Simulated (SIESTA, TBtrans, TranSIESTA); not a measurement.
# Green-function transport: Mo chain with two Cu atoms in line, part 2 of 2

Wanted: T(E) and the current-voltage curve of Mo chain with two Cu atoms in line. The current runs along the third cell vector; the first and last atoms are layers of the leads.

SIESTA 5.4.2, TranSIESTA 5.4.2 and TBtrans 5.4.2; LDA, numerical atomic orbitals (SZP), PseudoDojo norm-conserving files converted to PSML; Green functions with half-infinite leads (the session's first sound run).

So far, transmission at the Fermi level: 1.07 in steps 4, 6 and 8.

**10. Transmission and current under bias, bias 0.9 V**

This step: LDA, numerical atomic orbitals (SZP), PseudoDojo norm-conserving files converted to PSML; open system by non-equilibrium Green functions (TBtrans 5.4.2).

Contents of TBT.fdf:

```
TS.Voltage 0.9 eV
%block TBT.k
  1 0 0 0.0
  0 1 0 0.0
  0 0 1 0.0
%endblock TBT.k
%block TBT.Contour.line
  from -2.0125 eV to 2.0125 eV
  delta 0.025 eV
  method mid-rule
%endblock TBT.Contour.line
TBT.T.Bulk true
TBT.DOS.Gf true
TBT.T.Eig 3
TBT.Elecs.Eta 0.0001 eV
TBT.DOS.A true
TBT.Current.Orb true
%include DEV.fdf
```

Started as:

```
$ OMP_NUM_THREADS=1 mpirun -n 2 tbtrans TBT.fdf > main.tbt0.9.out
```

It took 2.2 s on 2 MPI ranks of Arm Neoverse V1, shared host; peak memory 0.2 GiB.

One spin; bias 0.9 V. The transmission by energy, zero at the mean Fermi level:

energy (eV), transmission and a bar from the least value:
```
   -2.000       1.01 ##################
   -1.900       0.81 ###########
   -1.800       0.62 #####
   -1.700       0.48 
   -1.600       0.52 #
   -1.500       0.85 #############
   -1.400       1.12 ######################
   -1.325       1.17 #######################
   -1.300       1.16 #######################
   -1.200       1.09 #####################
   -1.100       0.91 ###############
   -1.000       1.01 ##################
   -0.900       1.01 ##################
   -0.800       1.01 ##################
   -0.700       1.02 ##################
   -0.600       1.02 ##################
   -0.500       1.02 ###################
   -0.400       1.03 ###################
   -0.300       1.04 ###################
   -0.200       1.05 ###################
   -0.100       1.06 ####################
    0.000       1.07 ####################
    0.100       1.08 #####################
    0.200       1.09 #####################
    0.300       1.11 #####################
    0.400       1.12 ######################
    0.500       1.13 ######################
    0.600       1.15 #######################
    0.700       1.16 #######################
    0.800       1.18 ########################
    0.900       1.19 ########################
    1.000       1.21 #########################
    1.100       1.22 #########################
    1.200       1.24 ##########################
    1.300       1.27 ###########################
    1.400       1.30 ############################
    1.500       1.33 #############################
    1.600       1.35 ##############################
    1.650       1.36 ##############################
    1.700       1.34 #############################
    1.800       0.95 ################
    1.900       0.94 ################
    2.000       0.93 ###############
```

The current is 74.7 μA for both spins, so I/V is 1.07 G0. TBtrans prints one spin, half of that. By hand: Landauer's sum over the window from -0.45 to 0.45 eV: T at five even points is 1.02, 1.04, 1.07, 1.10, 1.13, Simpson's rule gives a mean of 1.07, and I ≈ 77.48 µS × 1.07 × 0.9 V = 74.7 μA, with sharp Fermi edges.

**11. Self-consistent junction under bias, bias 1.2 V**

This step: LDA, numerical atomic orbitals (SZP), PseudoDojo norm-conserving files converted to PSML; open system by non-equilibrium Green functions (TranSIESTA 5.4.2).

The bias moves on to 1.2 V from the last converged density.

Contents of DEV.fdf:

```
SystemLabel DEV
NumberOfAtoms 14
NumberOfSpecies 2
%block ChemicalSpeciesLabel
  1 42 Mo
  2 29 Cu
%endblock ChemicalSpeciesLabel
LatticeConstant 1.0 Ang
%block LatticeVectors
  9.000000 0.000000 0.000000
  0.000000 9.000000 0.000000
  0.000000 0.000000 31.553200
%endblock LatticeVectors
AtomicCoordinatesFormat Ang
%block AtomicCoordinatesAndAtomicSpecies
  4.500000 4.500000 1.125000 1
  4.500000 4.500000 3.375000 1
  4.500000 4.500000 5.625000 1
  4.500000 4.500000 7.875000 1
  4.500000 4.500000 10.125000 1
  4.500000 4.500000 12.375000 1
  4.500000 4.500000 14.626600 2
  4.500000 4.500000 16.926600 2
  4.500000 4.500000 19.178200 1
  4.500000 4.500000 21.428200 1
  4.500000 4.500000 23.678200 1
  4.500000 4.500000 25.928200 1
  4.500000 4.500000 28.178200 1
  4.500000 4.500000 30.428200 1
%endblock AtomicCoordinatesAndAtomicSpecies
XC.Functional LDA
XC.Authors PW92
PAO.BasisSize SZP
PAO.EnergyShift 0.01 Ry
PAO.SplitNorm 0.15
Mesh.Cutoff 300 Ry
ElectronicTemperature 300 K
Spin non-polarized
MaxSCFIterations 120
SCF.MustConverge true
SCF.DM.Tolerance 0.002
SCF.H.Tolerance 0.03 eV
TS.SCF.DM.Tolerance 0.0001
TS.SCF.H.Tolerance 3.675e-04 Ry
SCF.Mixer.Method Pulay
SCF.Mixer.Weight 0.1
SCF.Mixer.History 4
WriteMullikenPop 1
%block kgrid.MonkhorstPack
  1 0 0 0.0
  0 1 0 0.0
  0 0 5 0.0
%endblock kgrid.MonkhorstPack
%block TS.Elecs
  Left
  Right
%endblock TS.Elecs
%block TS.Elec.Left
  HS ELEC.TSHS
  DM-init bulk
  chemical-potential Left
  semi-inf-direction -A3
  electrode-position 1
  bulk true
  Eta 0.0001 eV
  Out-of-core true
  tbt.Out-of-core false
%endblock TS.Elec.Left
%block TS.Elec.Right
  HS ELEC.TSHS
  DM-init bulk
  chemical-potential Right
  semi-inf-direction +A3
  electrode-position end -1
  bulk true
  Eta 0.0001 eV
  Out-of-core true
  tbt.Out-of-core false
%endblock TS.Elec.Right
%block TS.ChemPots
  Left
  Right
%endblock TS.ChemPots
%block TS.ChemPot.Left
  mu V/2
  contour.eq
    begin
      C-Left
      T-Left
    end
%endblock TS.ChemPot.Left
%block TS.Contour.C-Left
  part circle
  from -130.0 eV + V/2 to -10 kT + V/2
  points 40
  method g-legendre
%endblock TS.Contour.C-Left
%block TS.Contour.T-Left
  part tail
  from prev to inf
  points 10
  method g-fermi
%endblock TS.Contour.T-Left
%block TS.ChemPot.Right
  mu -V/2
  contour.eq
    begin
      C-Right
      T-Right
    end
%endblock TS.ChemPot.Right
%block TS.Contour.C-Right
  part circle
  from -130.0 eV - V/2 to -10 kT - V/2
  points 40
  method g-legendre
%endblock TS.Contour.C-Right
%block TS.Contour.T-Right
  part tail
  from prev to inf
  points 10
  method g-fermi
%endblock TS.Contour.T-Right
TS.Elecs.Neglect.Principal true
TS.Contours.Eq.Pole 2.5 eV
%block TS.Contours.nEq
  neq
%endblock TS.Contours.nEq
%block TS.Contour.nEq.neq
  part line
  from -|V|/2 - 5 kT to |V|/2 + 5 kT
  delta 0.02 eV
  method mid-rule
%endblock TS.Contour.nEq.neq
SaveElectrostaticPotential true
DM.UseSaveDM true
SolutionMethod transiesta
TS.Voltage 1.2 eV
TS.SCF.dQ.Converge false
TS.Contours.nEq.Eta 0.005 eV
```

Started as:

```
$ OMP_NUM_THREADS=1 mpirun -n 2 siesta DEV.fdf > main.scf1.2.out
```

The job ended after 33 s (2 MPI ranks; peak memory 0.83 GiB).

The potential energy less that at 0 V, bias 1.2 V oscillates, so the rows of the table below give means over windows of 2.72 Å about each position, cut where the curve ends. Its maxima inside the range that stand out by 2 % of the span (Å: eV): 10.0: 0.577, 12.2: 0.617, 14.8: 0.251, 17.7: -0.191, 20.4: -0.419, 22.4: -0.563, 26.8: -0.563. Its minima: 9.1: 0.503, 11.1: 0.376, 13.8: 0.152, 16.9: -0.276, 19.4: -0.627, 21.6: -0.596, 23.5: -0.611.

Electrostatic, mean over the points within 1.5 Å of the atoms' projections. Table of potential energy less that at 0 V, bias 1.2 V by z; means over each step:

```tsv
z (Å)	potential energy less that at 0 V, bias 1.2 V (eV)
1.36	0.583
4.08	0.550
6.80	0.550
9.52	0.524
12.24	0.456
14.96	0.136
17.68	-0.301
20.40	-0.532
23.12	-0.590
25.84	-0.573
28.56	-0.572
31.28	-0.593
```

The open region is not held to a fixed charge; it ends 0.020 electron under neutrality, which is small.

**12. The series together**

The runs compared:

```tsv
bias (V)	excess charge of the open region (e)
0.3	-0.0113
0.6	-0.0129
0.9	-0.0157
1.2	-0.0198
```

The potential energy less that at 0 V (0.3) oscillates, so the rows of the table below give means over windows of 2.72 Å about each position, cut where the curve ends. Its maxima inside the range that stand out by 2 % of the span (Å: eV): 8.1: 0.148, 10.0: 0.148, 12.2: 0.156, 14.7: 0.0645, 17.7: -0.0419, 20.4: -0.102, 22.4: -0.136, 26.6: -0.141. Its minima: 5.1: 0.139, 9.1: 0.132, 11.1: 0.0997, 13.8: 0.0396, 16.9: -0.0663, 19.4: -0.156, 21.6: -0.149, 23.5: -0.150.

The runs together. Potential energy less that at 0 V against z; means over each step:

```tsv
z (Å)	0.3 (eV)	0.6 (eV)	0.9 (eV)	1.2 (eV)
1.36	0.146	0.292	0.438	0.583
4.08	0.140	0.279	0.416	0.550
6.80	0.144	0.284	0.420	0.550
9.52	0.136	0.269	0.398	0.524
12.24	0.116	0.229	0.346	0.456
14.96	0.0325	0.0652	0.102	0.136
17.68	-0.0722	-0.147	-0.223	-0.301
20.40	-0.132	-0.265	-0.398	-0.532
23.12	-0.144	-0.291	-0.439	-0.590
25.84	-0.143	-0.286	-0.430	-0.573
28.56	-0.143	-0.287	-0.430	-0.572
31.28	-0.149	-0.297	-0.445	-0.593
```

**13. Transmission and current under bias, bias 1.2 V**

This step: LDA, numerical atomic orbitals (SZP), PseudoDojo norm-conserving files converted to PSML; open system by non-equilibrium Green functions (TBtrans 5.4.2).

Edit TBT.fdf of step 10 so:

```diff
@@ -1,2 +1,2 @@
-TS.Voltage 0.9 eV
+TS.Voltage 1.2 eV
 %block TBT.k
```

Started as:

```
$ OMP_NUM_THREADS=1 mpirun -n 2 tbtrans TBT.fdf > main.tbt1.2.out
```

It took 2.2 s on 2 MPI ranks; peak memory 0.2 GiB.

One spin; bias 1.2 V. Table of transmission by energy, zero at the mean Fermi level:

```tsv
energy (eV)	transmission
-2.000	1.10
-1.900	0.919
-1.800	0.732
-1.700	0.546
-1.600	0.435
-1.500	0.612
-1.400	0.992
-1.300	1.15
-1.275	1.16
-1.200	1.13
-1.100	1.05
-1.000	0.940
-0.900	0.941
-0.800	0.989
-0.700	1.01
-0.600	1.02
-0.500	1.02
-0.400	1.03
-0.300	1.04
-0.200	1.04
-0.100	1.05
0.000	1.06
0.100	1.08
0.200	1.09
0.300	1.10
0.400	1.12
0.500	1.13
0.600	1.15
0.700	1.16
0.800	1.17
0.900	1.19
1.000	1.20
1.100	1.22
1.200	1.24
1.300	1.26
1.400	1.27
1.450	1.27
1.500	1.27
1.600	1.15
1.700	0.965
1.800	0.956
1.900	0.941
2.000	0.925
```

The current is 99.5 μA for both spins, so I/V is 1.07 G0. TBtrans prints one spin, half of that.

**14. Comparing the runs**

The runs compared:

```tsv
bias (V)	current (A, both spins)
0.3	2.49e-5
0.6	4.98e-5
0.9	7.47e-5
1.2	9.95e-5
```

The runs together. Transmission against energy, zero at the mean Fermi level:

```tsv
energy (eV)	0.3	0.6	0.9	1.2
-2.000	0.745	0.594	1.01	1.10
-1.800	0.368	0.516	0.622	0.732
-1.600	0.837	0.694	0.520	0.435
-1.450	1.18	1.13	1.02	0.811
-1.400	1.14	1.17	1.12	0.992
-1.325	1.16	1.15	1.17	1.14
-1.275	1.14	1.09	1.15	1.16
-1.200	1.11	1.07	1.09	1.13
-1.000	1.06	1.04	1.01	0.940
-0.800	1.03	1.02	1.01	0.989
-0.600	1.02	1.02	1.02	1.02
-0.400	1.03	1.03	1.03	1.03
-0.200	1.05	1.05	1.05	1.04
0.000	1.07	1.07	1.07	1.06
0.200	1.10	1.10	1.09	1.09
0.400	1.13	1.12	1.12	1.12
0.600	1.15	1.15	1.15	1.15
0.800	1.18	1.18	1.18	1.17
1.000	1.21	1.21	1.21	1.20
1.200	1.25	1.25	1.24	1.24
1.400	1.31	1.30	1.30	1.27
1.450	1.33	1.32	1.31	1.27
1.600	1.41	1.40	1.35	1.15
1.650	1.44	1.43	1.36	0.970
1.800	1.59	1.52	0.955	0.956
1.825	1.62	1.53	0.952	0.954
2.000	1.91	0.932	0.928	0.925
```

**15. The I-V curve**

This step: LDA, numerical atomic orbitals (SZP), PseudoDojo norm-conserving files converted to PSML; open system by non-equilibrium Green functions (SIESTA post-processed).

The currents of all voltages are gathered, beside the estimate that a fixed zero-bias T(E) would give.

Table of current through one cell, both spins by bias:

```tsv
bias (V)	self-consistent (μA)	from the zero-bias transmission (μA)
0.000	0	0
0.300	24.9	24.9
0.600	49.8	49.9
0.900	74.7	75.0
1.200	99.5	100
```

**16. Results**

```yaml
conductance_first_run: 1.07 G₀
current_at_1p2_v_first_run: 99.5 μA
```

**Reading.** The junction conducts 1.07 G0 at zero bias and carries 99.5 μA at 1.2 V. The junction passes 18 % of what the lead's channels allow. At 1.2 V the self-consistent current is 0.99 times what the zero-bias transmission gives. The geometry stands as built, unrelaxed; at zero bias the first case bears forces up to 4.0 eV/Å on atoms away from the electrode layers. No spin polarisation was allowed, although thin structures of Mo can carry moments. The leads are evenly spaced chains of single atoms, an idealisation: real ones can dimerise or buckle, and some carry moments.

[Logs are printed without paths, hosts, clocks, repeated set-up lines and the standing remarks that a program may print on its own settings, such as how far it seeks lower states.]

[Hosts, paths, dates, database ids (printed as entryN), source tags and the programs' standing remarks are cut or masked in the printed files.]
